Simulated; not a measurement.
**The W2NOS MXene monolayer between two gates**

Wanted: Fermi level and gate voltage of the W2NOS MXene monolayer as it is charged.

Method: plane-wave DFT, PBE-D3(BJ), built-in PAW.

**1. The starting structure**

The cell holds 5 atoms: 1 S, 2 W, 1 N and 1 O. Its edges and angles: a = 3.054 Å, b = 3.054 Å, c = 41.767 Å, α = 90.0°, β = 90.0°, γ = 120.0°. Vacuum lies along c.

**2. Relaxing the slab**

The starting cell is a guess, so the in-plane lattice and the atoms are relaxed first, with the slab cut off from its images along the normal.

File input.yaml:

```yaml
crystal:
  lattice:
    - [3.053908, 0.0, 0.0]
    - [-1.526954, 2.6447619088, 0.0]
    - [0.0, 0.0, 41.7671113722]
  atoms:
    - { symbol: S, position: [0.3333333333, 0.6666666667, 0.4357495504] }
    - { symbol: W, position: [0.6666666667, 0.3333333333, 0.4784533442], spin: 1.0 }
    - { symbol: "N", position: [0.0, 0.0, 0.5073035733] }
    - { symbol: W, position: [0.3333333333, 0.6666666667, 0.5361538025], spin: 1.0 }
    - { symbol: O, position: [0.6666666667, 0.3333333333, 0.5642504496] }
  periodic: [true, true, false]
magnetization:
  spin_polarized: true
kpoints:
  mp_grid: { grid: [12, 12, 1] }
hamiltonian:
  xc: pbe
  dispersion: d3bj
scf:
  occupations: { method: fermi_dirac, width: 0.05 }
  convergence: { dr2_threshold: 1.0e-09 }
relax:
  f_tol: 0.004
  max_steps: 90
  cell: {}
output:
  write_potential: true
  write_density: true
  volumetric_format: npy
```

Started as:

```
$ dft run input.yaml --threads 4 --pin off --max-ram 12288MiB --backend cpu --events-out ev --progress --plain --runs-dir out
```

Numbers of over 12 decimals in the logs are rounded to 6 here.

What it wrote:

```text
Warning: relax.cell: scf.convergence.dr2_threshold = 1e-9 eV is looser than the 2.11731525683e-10 eV advised for a relaxation that steers and ends on the stress (1e-10 eV for each atom of the cell: 5, times the square of relax.cell.stress_2d_tol = 0.05 N/m over 15.4 Å (the atoms' height at the walk's start and 5 Å past either face), 3.254e-2 GPa, over a crystal's default 0.05). What an SCF threshold leaves in a stress goes as its square root, and in the free energy as the threshold itself, and one threshold admits the most on a small cell: [figures from the program's tests cut] Set scf.convergence.dr2_threshold to 2.11731525683e-10 eV or tighter. [rest of the remark cut]
Engine: dft, aarch64-unknown-linux-gnu
Pseudopotentials: kind: paw
Pseudopotential: S, paw, valence charge 6, recommended cutoff 420 eV (normal), S.paw
Pseudopotential: W, paw, valence charge 14, recommended cutoff 420 eV (normal), W.paw
Pseudopotential: N, paw, valence charge 5, recommended cutoff 420 eV (normal), N.paw
Pseudopotential: O, paw, valence charge 6, recommended cutoff 420 eV (normal), O.paw
Functional definition: PBE
  parameter kappa = 0.804
  parameter beta = 0.066725
  exchange = pbe_x(kappa = kappa, mu = beta*pi^2/3)
  correlation = pbe_c(beta = beta)
Crystal: 5 atoms, lattice volume = 337.347 Å³
Basis set: ecut = 420 eV, 6547 PW (Γ), exchange–correlation on 48×48×576 points (8 copies of the dense FFT grid, shifted against one another)
Bands: 29, of which v1, the nominal top of the filled ones, is band 23 counted from 1 (22 counted from 0)
Symmetry: 6 space group operations
Space group: P3m1 (ITA 156), of the structure as read, at distance tolerance 7.0e-5 Å
Magnetic group: BNS 156.49 (UNI 1279), of the structure as read, at distance tolerance 7.0e-5 Å
k-points: 19 of 144 (time reversal used)
Non-local potential: S, projectors of the file, l = 0: 2, l = 1: 2, l = 2: 2
Non-local potential: W, projectors of the file, l = 0: 3, l = 1: 2, l = 2: 2, l = 3: 1
Non-local potential: N, projectors of the file, l = 0: 2, l = 1: 2, l = 2: 1
Non-local potential: O, projectors of the file, l = 0: 2, l = 1: 2, l = 2: 1
PAW form: soft (Blöchl's): semilocal exchange-correlation on the pseudo side does not see the compensation charge
PAW one-centre angular grid: S, 110 points (default); XC on 64 Gauss nodes
PAW one-centre angular grid: W, 590 points (default); XC on 64 Gauss nodes
PAW one-centre angular grid: N, 110 points (default); XC on 64 Gauss nodes
PAW one-centre angular grid: O, 110 points (default); XC on 64 Gauss nodes
Initial density: superposition of atomic densities (neutral atoms: chi_scale 0, normalization atom)
Starting moments: Σ|m| = 2 μB on 2 of 5 sites
Initial wavefunctions: pseudopotential atomic-orbital guess
Functional: x = pbe(κ = 0.804, μ = 0.219515), c = pbe(β = 0.066725)
SCF iter   1: F=—  HF=-22627.049405 eV  |F-HF|=—  |Δ(HF+E_count)|=         —  Δρ=3.01e-2 (↑3.01e-2 ↓2.63e-2)  dr2=1.30e1  dr2_m=9.36e-2  M=1.017 μB ∫|m|=1.153 μB  β_m=0.30  ethr=3.10e-3  ⟨swp⟩=16.7  Hψ=9321  notcnv=0
Mixer restart at iter 1: flushing history
preconditioner: auto → LDOS  [metal: Δε(μ)=0.013 eV  Ē_g=10.458 eV  σ=0.050 eV  W_gap=0.06  n_scr=24 (ndim 8)  ℏωp=10.9 eV  f_vac=0.786  D(μ)=2.95/eV (n_scr^D=16)]
spin=Collinear: LDOS preconditioning applied to the charge; magnetization (m = ρ↑ − ρ↓) channel mixes plain (no charge-response kernel on spin).
SCF iter   2: F=—  HF=-22625.375495 eV  |F-HF|=—  |Δ(HF+E_count)|=    1.67e0  Δρ=1.98e-2 (↑1.98e-2 ↓1.68e-2)  dr2=5.85e0  dr2_m=5.60e-2  M=0.918 μB ∫|m|=1.052 μB  β_m=0.55  ethr=3.10e-3  ⟨swp⟩=3.1  Hψ=2391  notcnv=0  defer=24
SCF iter   3: F=—  HF=-22624.203458 eV  |F-HF|=—  |Δ(HF+E_count)|=    1.17e0  Δρ=4.18e-3 (↑4.18e-3 ↓3.46e-3)  dr2=1.91e-1  dr2_m=9.63e-3  M=0.657 μB ∫|m|=0.755 μB  β_m=0.60  ethr=3.10e-3  ⟨swp⟩=4.9  Hψ=3061  notcnv=0  defer=24
SCF iter   4: F=—  HF=-22624.254294 eV  |F-HF|=—  |Δ(HF+E_count)|=         —  Δρ=2.76e-3 (↑2.76e-3 ↓2.63e-3)  dr2=9.84e-3  dr2_m=1.98e-2  M=0.322 μB ∫|m|=0.375 μB  β_m=0.60  ethr=4.24e-4  ⟨swp⟩=3.9  Hψ=2941  notcnv=0  defer=13
SCF iter   5: F=—  HF=-22624.256886 eV  |F-HF|=—  |Δ(HF+E_count)|=   2.59e-3  Δρ=1.61e-3 (↑1.61e-3 ↓1.57e-3)  dr2=1.19e-3  dr2_m=7.47e-3  M=0.242 μB ∫|m|=0.276 μB  β_m=0.80  ethr=2.19e-5  ⟨swp⟩=3.7  Hψ=2781  notcnv=0  defer=13
SCF iter   6: F=—  HF=-22624.259548 eV  |F-HF|=—  |Δ(HF+E_count)|=   2.66e-3  Δρ=5.30e-4 (↑5.30e-4 ↓5.14e-4)  dr2=1.56e-3  dr2_m=7.19e-4  M=0.104 μB ∫|m|=0.114 μB  β_m=0.79  ethr=2.64e-6  ⟨swp⟩=4.2  Hψ=3050  notcnv=0  defer=13
SCF iter   7: F=—  HF=-22624.259642 eV  |F-HF|=—  |Δ(HF+E_count)|=   9.36e-5  Δρ=2.65e-4 (↑2.30e-4 ↓2.65e-4)  dr2=1.54e-4  dr2_m=1.76e-4  M=0.055 μB ∫|m|=0.059 μB  β_m=0.90  ethr=2.64e-6  ⟨swp⟩=3.9  Hψ=2616  notcnv=0  defer=13
SCF iter   8: F=—  HF=-22624.259809 eV  |F-HF|=—  |Δ(HF+E_count)|=   1.67e-4  Δρ=7.72e-5 (↑7.72e-5 ↓6.54e-5)  dr2=1.20e-5  dr2_m=1.29e-5  M=0.013 μB ∫|m|=0.014 μB  β_m=0.95  ethr=3.43e-7  ⟨swp⟩=3.1  Hψ=2550  notcnv=0  defer=13
SCF iter   9: F=—  HF=-22624.259829 eV  |F-HF|=—  |Δ(HF+E_count)|=   2.00e-5  Δρ=2.33e-5 (↑2.20e-5 ↓2.33e-5)  dr2=5.11e-6  dr2_m=8.04e-7  M=0.001 μB ∫|m|=0.002 μB  β_m=0.89  ethr=2.66e-8  ⟨swp⟩=3.6  Hψ=2815  notcnv=0  defer=13
SCF iter  10: F=—  HF=-22624.259830 eV  |F-HF|=—  |Δ(HF+E_count)|=   1.23e-6  Δρ=7.60e-6 (↑7.60e-6 ↓6.79e-6)  dr2=3.94e-7  dr2_m=9.30e-8  M=0.000 μB ∫|m|=0.000 μB  β_m=0.87  ethr=1.14e-8  ⟨swp⟩=3.1  Hψ=2374  notcnv=0  defer=13
SCF iter  11: F=—  HF=-22624.259831 eV  |F-HF|=—  |Δ(HF+E_count)|=   3.32e-7  Δρ=1.61e-6 (↑1.61e-6 ↓1.45e-6)  dr2=8.57e-9  dr2_m=5.60e-9  M=-0.000 μB ∫|m|=0.000 μB  β_m=0.90  ethr=8.76e-10  ⟨swp⟩=3.3  Hψ=2640  notcnv=0  defer=13
SCF iter  12: F=—  HF=-22624.259831 eV  |F-HF|=—  |Δ(HF+E_count)|=   5.46e-8  Δρ=5.56e-7 (↑5.56e-7 ↓4.74e-7)  dr2=1.46e-9  dr2_m=5.86e-10  M=-0.000 μB ∫|m|=0.000 μB  β_m=0.94  ethr=1.90e-11  ⟨swp⟩=4.2  Hψ=3003  notcnv=0  defer=13
SCF iter  13: F=—  HF=-22624.259831 eV  |F-HF|=—  |Δ(HF+E_count)|=   1.03e-8  Δρ=1.22e-7 (↑1.18e-7 ↓1.22e-7)  dr2=1.14e-10  dr2_m=3.45e-11  M=0.000 μB ∫|m|=0.000 μB  β_m=0.97  ethr=3.25e-12  ⟨swp⟩=3.3  Hψ=2539  notcnv=0  defer=13
SCF iter  14: F=-22624.259831 eV  HF=-22624.259831 eV  |F-HF|=1.82e-10  |Δ(HF+E_count)|=   1.07e-9  Δρ=2.82e-8 (↑2.29e-8 ↓2.82e-8)  dr2=5.64e-12  dr2_m=8.62e-13  M=0.000 μB ∫|m|=0.000 μB  ethr=1.00e-12  ⟨swp⟩=10.2  Hψ=9505  notcnv=0
[...]
relax step   8: F+E_penalty+E_count = -22624.82019830 eV  Δ(F+E_penalty+E_count) = -2.200e-4 eV  max|allowed force component| = 7.690e-3 eV/Å  Δτ_max = 0.0026 Å  P = -0.020 N/m  Ω = 309.744 Å³  energy of the carried Pulay correction = +1.308e-2 eV  fix = [c, alpha, beta]  reactions: c -0.000 N/m  (7 SCF iters, accepted)
relax step   9: F+E_penalty+E_count = -22624.82020556 eV  Δ(F+E_penalty+E_count) = -7.260e-6 eV  max|allowed force component| = 2.411e-4 eV/Å  Δτ_max = 0.0003 Å  P = +0.001 N/m  Ω = 309.733 Å³  energy of the carried Pulay correction = +1.308e-2 eV  fix = [c, alpha, beta]  reactions: c +0.000 N/m  (5 SCF iters, accepted)
relax step  10: F+E_penalty+E_count = -22624.81223070 eV  Δ(F+E_penalty+E_count) = +7.975e-3 eV  max|allowed force component| = 1.518e-3 eV/Å  Δτ_max = 0.0000 Å  P = -0.223 N/m  Ω = 309.733 Å³  fix = [c, alpha, beta]  reactions: c -0.000 N/m  stress off target by 2.23e-1 N/m on what of the cell is left free  SCF on the basis re-selected at this cell (its energy is not comparable with the rows above)  (6 SCF iters)
relax step  11: F+E_penalty+E_count = -22624.81251096 eV  Δ(F+E_penalty+E_count) = -2.803e-4 eV  max|allowed force component| = 1.276e-3 eV/Å  Δτ_max = 0.0022 Å  P = +0.002 N/m  Ω = 309.295 Å³  energy of the carried Pulay correction = +2.093e-4 eV  fix = [c, alpha, beta]  reactions: c +0.000 N/m  (7 SCF iters, accepted)
iter 1 solved again at ethr=2.40e-7 eV; its pass at ethr=3.10e-3 eV (dr2=1.08e-4 eV) is discarded
SCF iter   1: F=—  HF=-22624.812141 eV  |F-HF|=—  |Δ(HF+E_count)|=         —  Δρ=2.18e-6 (↑2.14e-6 ↓2.18e-6)  dr2=1.56e-8  dr2_m=1.22e-11  M=0.000 μB ∫|m|=0.000 μB  β_m=0.65  ethr=2.40e-7  ⟨swp⟩=7.5  Hψ=15786  notcnv=0
eigensolver tolerance schedule: the retry pair's looser diagonalisation over-reported the residual by 6946.00 of it (diagonalisation noise at 1.17 of the residual, at the tolerance the schedule requests for it); recorded, not acted on — ethr = c·dr2/N_el stays at c = 1.0e-1
preconditioner: auto → LDOS  [metal: Δε(μ)=0.119 eV  Ē_g=9.657 eV  σ=0.050 eV  W_gap=0.47  n_scr=22 (ndim 8)  ℏωp=11.4 eV  f_vac=0.783  D(μ)=1.72/eV (n_scr^D=12)]
spin=Collinear: LDOS preconditioning applied to the charge; magnetization (m = ρ↑ − ρ↓) channel mixes plain (no charge-response kernel on spin).
SCF iter   2: F=—  HF=-22624.812311 eV  |F-HF|=—  |Δ(HF+E_count)|=   1.71e-4  Δρ=1.06e-6 (↑1.06e-6 ↓1.03e-6)  dr2=1.15e-8  dr2_m=3.77e-12  M=0.000 μB ∫|m|=0.000 μB  β_m=0.42  ethr=3.46e-11  ⟨swp⟩=7.6  Hψ=5342  notcnv=0
SCF iter   3: F=—  HF=-22624.812311 eV  |F-HF|=—  |Δ(HF+E_count)|=   2.24e-8  Δρ=6.44e-7 (↑6.44e-7 ↓6.30e-7)  dr2=1.96e-9  dr2_m=2.65e-12  M=0.000 μB ∫|m|=0.000 μB  β_m=0.71  ethr=2.55e-11  ⟨swp⟩=2.7  Hψ=1740  notcnv=0
SCF iter   4: F=-22624.812311 eV  HF=-22624.812311 eV  |F-HF|=1.06e-9  |Δ(HF+E_count)|=   2.64e-9  Δρ=1.89e-7 (↑1.80e-7 ↓1.89e-7)  dr2=3.69e-10  dr2_m=2.51e-13  M=0.000 μB ∫|m|=0.000 μB  ethr=2.22e-12  ⟨swp⟩=17.2  Hψ=11735  notcnv=0
the starting moments were not kept: the SCF closed with an absolute magnetisation of 8.5e-7 μB, where they sum to 2 μB in size (2 sites). That is at most 0.1 of that sum. Measured as dr2_m measures the in/out step, that magnetisation stands 9.3e-14 eV from none, at or under the dr2_threshold of 1.0e-9 eV: it is no larger than a step whose dr2_m would equal this threshold.
SCF 12 converged in 4 iterations: F = -22624.812311 eV  dr2 = 3.69e-10
relax step  12: F+E_penalty+E_count = -22624.81231108 eV  Δ(F+E_penalty+E_count) = +1.999e-4 eV  max|allowed force component| = 1.265e-3 eV/Å  Δτ_max = 0.0000 Å  P = -0.001 N/m  Ω = 309.295 Å³  fix = [c, alpha, beta]  reactions: c -0.000 N/m  stress off target by 1.19e-3 N/m on what of the cell is left free  SCF on the basis re-selected at this cell (its energy is not comparable with the rows above)  (4 SCF iters)
basis re-selected at this cell: Δ(F+E_penalty+E_count) = +1.999e-4 eV, ΔP = -0.003 N/m vs the last step (what re-selecting the basis moved, of the pressure what is left beyond the Pulay correction that the steps carried, after the strain that the cell walked since its last selection, with what the two solves' SCF thresholds leave and, on support functions, any second-order correction that the steps lacked; it is no m [...]
WARN: The output density's exchange-correlation potential varies sharply where the density is thin. Do not read a vacuum level from v_tot or v_xc, or from such a field of the output density. On a cell that repeats whose density bears no net charge and no dipole along the vacuum's axis use v_es (v_loc + v_h of the components); under efield.dipole_correction with no amplitude use v_es + v_field, which holds any externa [...]
SCF converged after 4 iterations
Magnetization: 0.0000 μB (22.5000 up, 22.5000 down)
Absolute magnetization: 0.0000 μB (∫|ρ↑−ρ↓|, with the PAW one-centre terms)
Spin contamination: 0.0000 ħ² per cell (⟨S²⟩ above its minimum at these occupations)
Per-site moments (μB) at R_I (Å): [(-8.767505165809788e-8, 0.980485), (2.2608142265790737e-7, 0.943789), (-6.725736949745477e-10, 0.888574), (7.260259071057369e-8, 0.853351), (-1.2673410793115903e-7, 0.853351)]
Free energy (F): -22624.812311 eV
Harris-Foulkes:  -22624.812311 eV  (|F-HF|=1.06e-9)
Internal energy: -22624.796430 eV  (E = F + TS)
E sigma→0 (E₀):  -22624.804371 eV
Entropy (-TS):   -0.015881 eV (-3.176 meV/atom)
Fermi energy:    -5.532513 eV
--- Per-component energies (eV) ---
  E_band       = -1227.764021
  E_kinetic    = 1318.449902
  E_local      = -205263.805579  (includes V_loc(G=0)·N_el)
  E_nonlocal   = 123.164715
  E_hartree    = 101820.479206
  E_xc         = -765.834964
  E_vxc        = -737.000550  (∫ρ·V_xc dr)
  E_paw        = -18010.321665  (= ΣΔE_a)
  E_vpaw       = -309.532266  (= ΣTr[D̂ρ^β])
  E_aug_tail   = 0.002432  (compensation charges beyond the density's cutoff)
  E_ewald      = 98154.635624
  E_disp       = -1.566101  (pairwise vdW)
  E_smearing   = -0.015881  (= −TS)
  E_closure    = 0.000000  (closes the sum)
  Σ components = -22624.812311   (vs F -22624.812311, Δ=0.00e0)
--- Forces (eV/Å), atoms counted from 1 ---
  atom   1  S     -0.00000000    -0.00000000    -0.00059606
  atom   2  W      0.00000000     0.00000000     0.00105036
  atom   3  N      0.00000000     0.00000000     0.00060342
  atom   4  W      0.00000000    -0.00000000    -0.00126307
  atom   5  O     -0.00000000    -0.00000000     0.00021728
  max |Σ_I F_I| component: 1.19e-5 eV/Å
--- 2D stress c σ (N/m, compression-positive) ---
       -0.001187      -0.000000      -0.000000
       -0.000000      -0.001187      -0.000000
       -0.000000      -0.000000      -0.000000
  P = ½ c Tr σ = -0.0012 N/m
--- Band table (eV; the first three rows and the last of 38) ---
  k-point 0 ↑: bands = [... 19 lower, -7.2221, -7.2221, -6.0917, -6.0917, -5.3545, -5.3545, -5.2615, -2.7483, ... 2 higher]
  k-point 1 ↑: bands = [... 19 lower, -7.4678, -7.4233, -6.0924, -5.8172, -5.5149, -5.2839, -5.1292, -2.9951, ... 2 higher]
  k-point 2 ↑: bands = [... 19 lower, -7.5748, -7.4876, -6.3353, -5.7719, -5.6336, -4.7410, -4.7311, -3.0483, ... 2 higher]
  k-point 18 ↓: bands = [... 19 lower, -9.7557, -5.9209, -5.5051, -4.6522, -4.6442, -4.4913, -3.5254, -2.4420, ... 2 higher]
  the weakly bound empty levels are not read free of the cell's end (no_gap_told)
--- Relaxed structure (10 steps of the walk, 10 accepted, 2 SCFs on fresh bases) ---
  F+E_penalty+E_count = -22624.81231108 eV   max|allowed force component| = 1.265e-3 eV/Å   (the final SCF, on the basis selected at the relaxed cell)
  cell:  # Å, volume = 309.2953 Å³
    - [2.924180, -4.800896444835678e-18, 0]
    - [-1.462090, 2.532414, 0]
    - [0, 0, 41.7671113722]
  atoms:
    - { symbol: S, position: [0.333333, 0.666667, 0.431614] }
    - { symbol: W, position: [0.666667, 0.333333, 0.471673] }
    - { symbol: N, position: [2.03686421706969e-18, 0, 0.508645] }
    - { symbol: W, position: [0.333333, 0.666667, 0.540677] }
    - { symbol: O, position: [0.666667, 0.333333, 0.569302] }
```

Wall time 2.7 min (4 threads of Arm Neoverse V1, shared host); peak memory 0.85 GiB.

Relaxation path:

| step | energy less that of the first step (eV) | largest force component (eV/Å) | volume (Å³) |
| --- | --- | --- | --- |
| 1 | 0.0000 | 3.0247 | 337.35 |
| 2 | -0.2523 | 1.0108 | 336.84 |
| 3 | -0.4186 | 0.3492 | 329.83 |
| 4 | -0.5419 | 0.4380 | 307.29 |
| 5 | -0.5515 | 0.2039 | 313.37 |
| 6 | -0.5542 | 0.1853 | 311.83 |
| 7 | -0.5601 | 0.0300 | 309.95 |
| 8 | -0.5604 | 0.0077 | 309.74 |
| 9 | -0.5604 | 0.0002 | 309.73 |
| 10* | -0.5524 | 0.0015 | 309.73 |
| 11 | -0.5527 | 0.0013 | 309.30 |
| 12* | -0.5525 | 0.0013 | 309.30 |

Relaxation steps marked * repeat the geometry before them on a plane-wave basis chosen anew for their cell, so energy and pressure can jump there.

Forces are held to the 6 operations that the run works with; a distortion that breaks them can't arise in this run.

| cell as run | before | after | change |
| --- | --- | --- | --- |
| a (Å) | 3.054 | 2.924 | -4.2 % |
| b (Å) | 3.054 | 2.924 | -4.2 % |

The atoms that moved most (Å, along periodic axes as changes of fractional coordinates times the final cell, across vacuum about the mean position):

| atom | dx | dy | dz | length |
| --- | --- | --- | --- | --- |
| W2 | 0.000 | 0.000 | -0.283 | 0.283 |
| O5 | 0.000 | 0.000 | 0.211 | 0.211 |
| W4 | 0.000 | 0.000 | 0.189 | 0.189 |
| S1 | 0.000 | 0.000 | -0.173 | 0.173 |
| N3 | 0.000 | 0.000 | 0.056 | 0.056 |

The relaxed structure:

```xyz
5
Lattice="2.9242 0.0000 0.0000 -1.4621 2.5324 0.0000 0.0000 0.0000 41.7671" Properties=species:S:1:pos:R:3
S     0.0000    1.6883   18.0273
W     1.4621    0.8441   19.7004
N     0.0000    0.0000   21.2446
W     0.0000    1.6883   22.5825
O     1.4621    0.8441   23.7781
```

Numbers from this step:

| Property | Result |
| --- | --- |
| energy at zero smearing | -22624.8044 eV |

The lattice constant a goes from 3.054 to 2.924 Å.

[end of part 1 of 3]

[Logs are printed without paths, hosts, clocks, repeated set-up lines and the standing remarks that a program may print on its own settings, such as how far it seeks lower states.]

[Hosts, paths, dates, database ids (printed as entryN), source tags and the programs' standing remarks are cut or masked in the printed files.]

[Maps of the electrostatic potential energy from the program leave out the sawtooth potential of an applied field or a dipole correction, so their vacuum need not be flat; planar profiles and work functions include it.]
